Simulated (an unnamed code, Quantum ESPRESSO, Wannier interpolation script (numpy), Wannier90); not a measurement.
# free-standing triangular V monolayer, spacing 2.68 A: spin Hall conductivity from Wannier functions, part 2 of 2

How well does free-standing triangular V monolayer, spacing 2.68 A turn a charge current into a spin current?

unnamed code; PBE, plane waves, spinors with spin–orbit coupling; Wannier interpolation.

So far. Step 2 (The state with spin–orbit coupling): The moments are lost. Step 3 (Wannier functions): The run wrote the overlaps, projections and energies for the next step.

### Step 4. Berry-phase sums

Level of this step: Wannier interpolation of PBE plane-wave DFT on spinors with spin-orbit coupling, norm-conserving fully relativistic potentials; rigid bands, intrinsic parts; majority spin along the axis (Wannier interpolation script (numpy)).

The spin Berry curvature peaks sharply where spin–orbit coupling splits states near the Fermi energy, so the sum is repeated on finer meshes, and a temperature smooths the occupation step.

A script picks the subspace from the projections, lowers the spread by a short descent, and takes spin and orbital operators from the orthonormalised projections. Pairs of states closer than 0.02 eV are damped in the spin and orbital sums (the key broadening serves the optics alone). Meshes are rounded to multiples of the Wannier mesh, and the results are averaged over the point group, which imposes its zeros and equalities. The tops of the windows are set anew from the energies on the Wannier mesh. The cell holds 14.0 Å along the normal, vacuum included. Logs give S/cm of that cell; tables and results give the sheet's conductance, and components with a current or field along the normal have no meaning. The axis is that of the majority spin, which the programs print as a positive magnetization.

berry.in

```
seed = w
model = projections
fermi_energy = -1.14014
temperature = 300
threads = 2
electrons = 5
meshes = 72 72 1  150 150 1  228 228 1
reduce_mesh = true
outer_window = -5.76 36.36
frozen_window = -5.76 1.86
subspace_iterations = 15
spread_steps = 150
start = atomic
broadening = 0.2
bands_file = bands.tsv
path = 0 0 0  0.50000001 -8.8e-09 0  0.33333334 0.33333332 0  0 0 0
check_window = 1.5
```

Command:

```
$ python berry.py berry.in
```

Output:

```text
Wannier interpolation of Berry-phase quantities

 bands 126, functions 18, k-points 36 (6 6 1), neighbours 8
 states in the outer window: 88 to 116; frozen: 10 to 14
 subspace: Omega_I = 15.8423 A^2 after 15 iterations; least singular value of the projections 6.07e-02; spread descent 150 steps; share on the trial orbitals 0.9541
 total spread 21.8836 A^2
   n      centre (A)                     spread (A^2)
   1    0.1306    0.1833    6.0223     1.4866
   2   -0.0288   -0.0814    8.0386     1.4879
   3    0.1295    0.1817    7.9788     1.4868
   4   -0.0284   -0.0803    5.9612     1.4880
   5   -0.5544    0.0425    6.9967     1.8538
   6    0.1040   -0.0060    7.0050     2.2035
[...]
sums are averaged over 48 operations of the point group (24 with time reversal)
 Fermi level of the model for 5 electrons at 300 K: -1.1514 eV (-11 meV from the typed one)

 bands on the path within 1.5 eV of the Fermi level: miss against the run's own, r.m.s. 18.8 meV, largest 69 meV (715 levels)
 model ready after 5 s

 anomalous Hall conductivity at the Fermi level (S/cm)
   mesh            T = 0: yz          zx          xy    |  T: yz          zx          xy       seconds   points summed
   72   72    1          0.0         0.0         0.0  |         0.0         0.0         0.0       1.4      5184
  150  150    1          0.0         0.0         0.0  |         0.0         0.0         0.0       0.7      2340
  228  228    1          0.0         0.0         0.0  |         0.0         0.0         0.0       1.3      5040
 mesh 72 72 1: spin Hall z:xy x:yz y:zx     -52.4       1.7       2.1; orbital    1376.8    -369.2      63.6; Nernst   0.000   0.000   0.000
 mesh 150 150 1: spin Hall z:xy x:yz y:zx     -50.4       1.7       2.1; orbital    1375.6    -369.6      64.1; Nernst   0.000   0.000   0.000
 mesh 228 228 1: spin Hall z:xy x:yz y:zx     -49.5       1.7       2.1; orbital    1375.6    -369.6      64.3; Nernst   0.000   0.000   0.000
 largest part removed by the averaging on the shifted mesh 72 72 1 (noise of model and mesh): ahc 1, shc 2, ohc 12

 at the Fermi level, T = 300 K: states below 5.000, density of states 2.475 /eV a cell
[...]
plasma energies xx yy zz (eV):    4.318    4.318    0.000
[...]
spin Hall conductivity ((hbar/e) S/cm); rows current, columns field
   x         0.0        0.0        0.0
             0.0        0.0        1.7
             0.0       -2.1        0.0
   y         0.0        0.0       -1.7
             0.0        0.0        0.0
             2.1        0.0        0.0
   z         0.0      -49.5        0.0
            49.5        0.0        0.0
             0.0        0.0        0.0
 orbital (atom-centred) Hall conductivity ((hbar/e) S/cm); rows current, columns field
   x         0.0        0.0        0.0
             0.0        0.0     -369.6
             0.0      -64.3        0.0
   y         0.0        0.0      369.6
             0.0        0.0        0.0
            64.3        0.0        0.0
   z         0.0     1375.6        0.0
         -1375.6        0.0        0.0
             0.0        0.0        0.0
[...]
done after 8 s
```

Run time: 8.5 s. Hardware: 2 threads of Arm Neoverse V2, shared host; peak memory 0.38 GiB; 12 s of CPU time.

The model follows the run's bands within 1.5 eV of the Fermi energy to 19 meV r.m.s. and 69 meV at worst, inside the 50 and 400 meV that were set as limits.

Wannier model against the run's bands. Electronic bands along the path, in eV, zero at the Fermi level of the self-consistent run; # counts the bands kept:

```csv
point,#1,#2,#3,#4,#5,#6,#7,#8
Γ,-4.47,-4.47,-0.66,-0.66,0.31,0.31,0.46,0.46
0.47 of the way,-2.85,-2.83,-0.51,-0.51,-0.29,-0.29,0.15,0.16
M,-2.23,-2.23,-1.15,-1.15,1.13,1.13,1.50,1.50
0.47 of the way,-1.67,-1.67,-0.95,-0.95,0.94,0.95,1.01,1.04
K,-0.36,-0.36,-0.35,-0.35,-0.15,-0.15,-0.13,-0.13
0.47 of the way,-1.75,-1.75,-0.66,-0.66,-0.62,-0.62,0.46,0.46
Γ,-4.47,-4.47,-0.66,-0.66,0.31,0.31,0.46,0.46
```

The same for DFT:

```csv
point,#1,#2,#3,#4,#5,#6,#7,#8
Γ,-4.47,-4.47,-0.66,-0.66,0.31,0.31,0.46,0.46
M,-2.23,-2.23,-1.15,-1.15,1.13,1.13,1.50,1.50
K,-0.36,-0.36,-0.35,-0.35,-0.15,-0.15,-0.13,-0.13
Γ,-4.47,-4.47,-0.66,-0.66,0.31,0.31,0.46,0.46
```

On the meshes from coarse to fine the spin Hall component z:xy at 300 K reads -0.189, -0.182 and -0.179 (hbar/e) e²/h. The last step changes it by about 2 %, so at the Fermi energy the sum has settled for this model.

T = 300 K, mesh [228, 228, 1]. Table of spin Hall conductivity, z:xy by shift of the Fermi energy, zero at the neutral filling:

```csv
shift of the Fermi energy (eV),"spin Hall conductivity, z:xy ((hbar/e) e²/h)"
-1.50,0.004
-1.40,0.005
-1.30,0
-1.20,-0.009
-1.10,-0.026
-1.00,-0.072
-0.90,-0.232
-0.80,-0.266
-0.65,0.226
-0.55,0.045
-0.45,0.013
-0.35,0.109
-0.25,0.095
-0.15,-0.577
-0.05,-0.334
0.00,-0.179
0.05,-0.126
0.15,-0.107
0.25,-0.128
0.35,-0.204
0.45,-0.554
0.55,-0.575
0.65,-0.227
0.80,-0.182
0.90,-0.099
1.00,0.225
1.10,0.153
1.20,0.162
1.30,-0.08
1.40,-0.111
1.50,-0.146
```

The orbital current is built from atom-centred L of all projected shells; its size, and at times its sign, hang on that choice and on the model.

T = 300 K, mesh [228, 228, 1]. The orbital Hall conductivity, z:xy by shift of the Fermi energy, zero at the neutral filling:

```csv
shift of the Fermi energy (eV),"orbital Hall conductivity, z:xy ((hbar/e) e²/h)"
-1.50,1.42
-1.40,1.53
-1.35,1.59
-1.25,1.70
-1.20,1.76
-1.10,1.88
-1.00,2.03
-0.95,2.09
-0.85,1.99
-0.75,1.79
-0.70,1.83
-0.60,2.09
-0.55,2.19
-0.45,2.37
-0.35,2.60
-0.30,2.88
-0.20,4.43
-0.10,5.55
-0.05,5.36
0.00,4.97
0.05,4.56
0.10,4.34
0.20,4.41
0.30,4.68
0.35,4.80
0.45,5.03
0.55,5.21
0.60,5.28
0.70,5.50
0.75,5.67
0.85,6.14
0.95,6.68
1.00,6.73
1.10,5.22
1.20,4.82
1.25,5.00
1.35,5.04
1.40,5.02
1.50,4.99
```

### Step 5. A changed input

One choice of the model is changed to see whether the results hang on it: a long subspace iteration.

berry.in: that of step 4 with these lines changed.

```diff
@@ -6,3 +6,3 @@
 electrons = 5
-meshes = 72 72 1  150 150 1  228 228 1
+meshes = 72 72 1  150 150 1
 reduce_mesh = true
@@ -10,3 +10,2 @@
 frozen_window = -5.76 1.86
-subspace_iterations = 15
 spread_steps = 150
@@ -14,2 +13,3 @@
 broadening = 0.2
+subspace_iterations = 120
 bands_file = bands.tsv
```

Command:

```
$ python berry.py berry.in
```

Output:

```text
Wannier interpolation of Berry-phase quantities

 bands 126, functions 18, k-points 36 (6 6 1), neighbours 8
 states in the outer window: 88 to 116; frozen: 10 to 14
 subspace: Omega_I = 15.8214 A^2 after 95 iterations; least singular value of the projections 6.08e-02; spread descent 150 steps; share on the trial orbitals 0.9510
 total spread 21.0380 A^2
   n      centre (A)                     spread (A^2)
   1    0.4020    0.5061    7.3508     1.4128
   2   -0.1754    0.1481    7.8366     1.3859
   3    0.0588    0.0510    5.9959     1.5084
   4   -0.1160    0.0544    6.0233     1.4452
   5   -0.6458    0.1261    7.3061     1.4004
   6    0.5794    0.0992    7.3422     1.3871
[...]
sums are averaged over 48 operations of the point group (24 with time reversal)
 Fermi level of the model for 5 electrons at 300 K: -1.1520 eV (-12 meV from the typed one)

 bands on the path within 1.5 eV of the Fermi level: miss against the run's own, r.m.s. 21.2 meV, largest 87 meV (718 levels)
 model ready after 13 s

 anomalous Hall conductivity at the Fermi level (S/cm)
   mesh            T = 0: yz          zx          xy    |  T: yz          zx          xy       seconds   points summed
   72   72    1          0.0         0.0         0.0  |         0.0         0.0         0.0       1.4      5184
  150  150    1          0.0         0.0         0.0  |         0.0         0.0         0.0       0.7      2340
 mesh 72 72 1: spin Hall z:xy x:yz y:zx     -54.2       2.0       2.1; orbital    1385.2    -384.3      61.1; Nernst   0.000   0.000   0.000
 mesh 150 150 1: spin Hall z:xy x:yz y:zx     -49.9       1.8       2.1; orbital    1387.8    -386.1      56.5; Nernst   0.000   0.000   0.000
 largest part removed by the averaging on the shifted mesh 72 72 1 (noise of model and mesh): ahc 1, shc 3, ohc 33

 at the Fermi level, T = 300 K: states below 4.999, density of states 2.448 /eV a cell
[...]
plasma energies xx yy zz (eV):    4.294    4.294    0.000
[...]
spin Hall conductivity ((hbar/e) S/cm); rows current, columns field
   x         0.0        0.0        0.0
             0.0        0.0        1.8
             0.0       -2.1        0.0
   y         0.0        0.0       -1.8
             0.0        0.0        0.0
             2.1        0.0        0.0
   z         0.0      -49.9        0.0
            49.9        0.0        0.0
             0.0        0.0        0.0
 orbital (atom-centred) Hall conductivity ((hbar/e) S/cm); rows current, columns field
   x         0.0        0.0        0.0
             0.0        0.0     -386.1
             0.0      -56.5        0.0
   y         0.0        0.0      386.1
             0.0        0.0        0.0
            56.5        0.0        0.0
   z         0.0     1387.8        0.0
         -1387.8        0.0        0.0
             0.0        0.0        0.0
[...]
done after 15 s
```

It took 16 s on 2 threads; peak memory 0.38 GiB; 18 s of CPU time.

Read from the output:

```
gauge-invariant spread                             : 15.82 Å²
miss along the path near the Fermi energy, r.m.s.  : 0.02116 eV
miss along the path near the Fermi energy, largest : 0.08741 eV
total spread                                       : 21.04 Å²
```

On the same mesh the spin Hall value goes from -0.182 to -0.18 (hbar/e) e²/h, a change of 1.2 %, so on this mesh it hardly hangs on this choice.

### Step 6. A changed input

One choice of the model is changed to see whether the results hang on it: neither subspace iterations nor spread descent (projections alone).

berry.in: that of step 5 with these lines changed.

```diff
@@ -10,6 +10,6 @@
 frozen_window = -5.76 1.86
-spread_steps = 150
 start = atomic
 broadening = 0.2
-subspace_iterations = 120
+spread_steps = 0
+subspace_iterations = 0
 bands_file = bands.tsv
```

Command:

```
$ python berry.py berry.in
```

Output:

```text
Wannier interpolation of Berry-phase quantities

 bands 126, functions 18, k-points 36 (6 6 1), neighbours 8
 states in the outer window: 88 to 116; frozen: 10 to 14
 subspace: Omega_I = 23.9594 A^2 [...]; least singular value of the projections 6.09e-02; [...]; share on the trial orbitals 0.9969
 total spread 36.3544 A^2
   n      centre (A)                     spread (A^2)
   1    0.0000    0.0000    7.0000     3.2779
   2    0.0000    0.0000    7.0000     3.2779
   3    0.0000    0.0000    7.0000     3.6195
   4    0.0000    0.0000    7.0000     3.6195
   5    0.0000    0.0000    7.0000     3.7522
   6    0.0000    0.0000    7.0000     3.7522
[...]
sums are averaged over 48 operations of the point group (24 with time reversal)
 Fermi level of the model for 5 electrons at 300 K: -1.1677 eV (-28 meV from the typed one)

 bands on the path within 1.5 eV of the Fermi level: miss against the run's own, r.m.s. 104.2 meV, largest 565 meV (714 levels)
 model ready after 2 s

 anomalous Hall conductivity at the Fermi level (S/cm)
   mesh            T = 0: yz          zx          xy    |  T: yz          zx          xy       seconds   points summed
   72   72    1          0.0         0.0         0.0  |         0.0         0.0         0.0       1.4      5184
  150  150    1          0.0         0.0         0.0  |         0.0         0.0         0.0       0.7      2340
 mesh 72 72 1: spin Hall z:xy x:yz y:zx     -23.2       9.3      11.0; orbital    1455.7    -710.9      73.3; Nernst   0.000   0.000   0.000
 mesh 150 150 1: spin Hall z:xy x:yz y:zx     -25.0       9.4      11.0; orbital    1455.4    -705.1      73.1; Nernst   0.000   0.000   0.000
 largest part removed by the averaging on the shifted mesh 72 72 1 (noise of model and mesh): ahc 0, shc 1, ohc 1

 at the Fermi level, T = 300 K: states below 4.998, density of states 3.028 /eV a cell
[...]
plasma energies xx yy zz (eV):    5.125    5.125    0.000
[...]
spin Hall conductivity ((hbar/e) S/cm); rows current, columns field
   x         0.0        0.0        0.0
             0.0        0.0        9.4
             0.0      -11.0        0.0
   y         0.0        0.0       -9.4
             0.0        0.0        0.0
            11.0        0.0        0.0
   z         0.0      -25.0        0.0
            25.0        0.0        0.0
             0.0        0.0        0.0
 orbital (atom-centred) Hall conductivity ((hbar/e) S/cm); rows current, columns field
   x         0.0        0.0        0.0
             0.0        0.0     -705.1
             0.0      -73.1        0.0
   y         0.0        0.0      705.1
             0.0        0.0        0.0
            73.1        0.0        0.0
   z         0.0     1455.4        0.0
         -1455.4        0.0        0.0
             0.0        0.0        0.0
[...]
done after 4 s
```

It took 4 s on 2 threads; peak memory 0.38 GiB; 6 s of CPU time.

Numbers from this step:

- gauge-invariant spread: 23.96 Å²
- miss along the path near the Fermi energy, r.m.s.: 0.1042 eV
- miss along the path near the Fermi energy, largest: 0.5647 eV
- total spread: 36.35 Å²

The miss along the path goes from 19 to 104 meV r.m.s. That is beyond the limits, so its sums don't count.

### Step 7. Size in conductance quanta

The log gives -49.5 (ħ/e) × S/cm for a cell 14.00 Å high. A sheet's conductance is that value times the height: -49.5 S/cm × 14.00×10⁻⁸ cm = -0.693×10⁻⁵ S. One quantum is e²/h = 3.874×10⁻⁵ S, so the sheet carries -0.179 (ħ/e) × e²/h, whatever the vacuum.

### Step 8. Results

| Item | Value |
| --- | --- |
| state | non-magnetic |
| spin Hall conductivity z:xy (spin:current,field) at 300 K | -0.179 (hbar/e) e²/h |
| orbital Hall conductivity z:xy at 300 K, atom-centred L of all projected shells | 4.97 (hbar/e) e²/h |
| Wannier functions | 18, miss along the path 19 meV r.m.s. near the Fermi energy |

What this shows: The spin Hall conductivity z:xy is -0.179 (hbar/e) e²/h. Within ±1.0 eV this spin Hall component is largest in size, about -0.73, with the Fermi energy shifted by 0.50 eV, and it changes sign in that range; away from zero shift the mesh wasn't checked. Only the intrinsic part is computed; wherever there are carriers, scattering adds side-jump and skew parts of either sign. The typed moments were lost or fell under 0.15 μB, so the values are those of a state taken as non-magnetic. The atoms were not relaxed.

[Logs and program files are shortened in this print: banners, set-up blocks, solver, clock and traceback lines can be left out without a mark of their own.]

[Logs are printed without paths, hosts, clocks, repeated set-up lines and the standing remarks that a program may print on its own settings, such as how far it seeks lower states.]

[Hosts, paths, dates, database ids (printed as entryN), source tags and the programs' standing remarks are cut or masked in the printed files.]

[Where a cell is said to come from a database of computed structures, the database is the Materials Project.]

[Lattice constants of own cells that a recipe calls measured were typed without a cited source.]

[This study's Quantum ESPRESSO runs used version 7.5.]
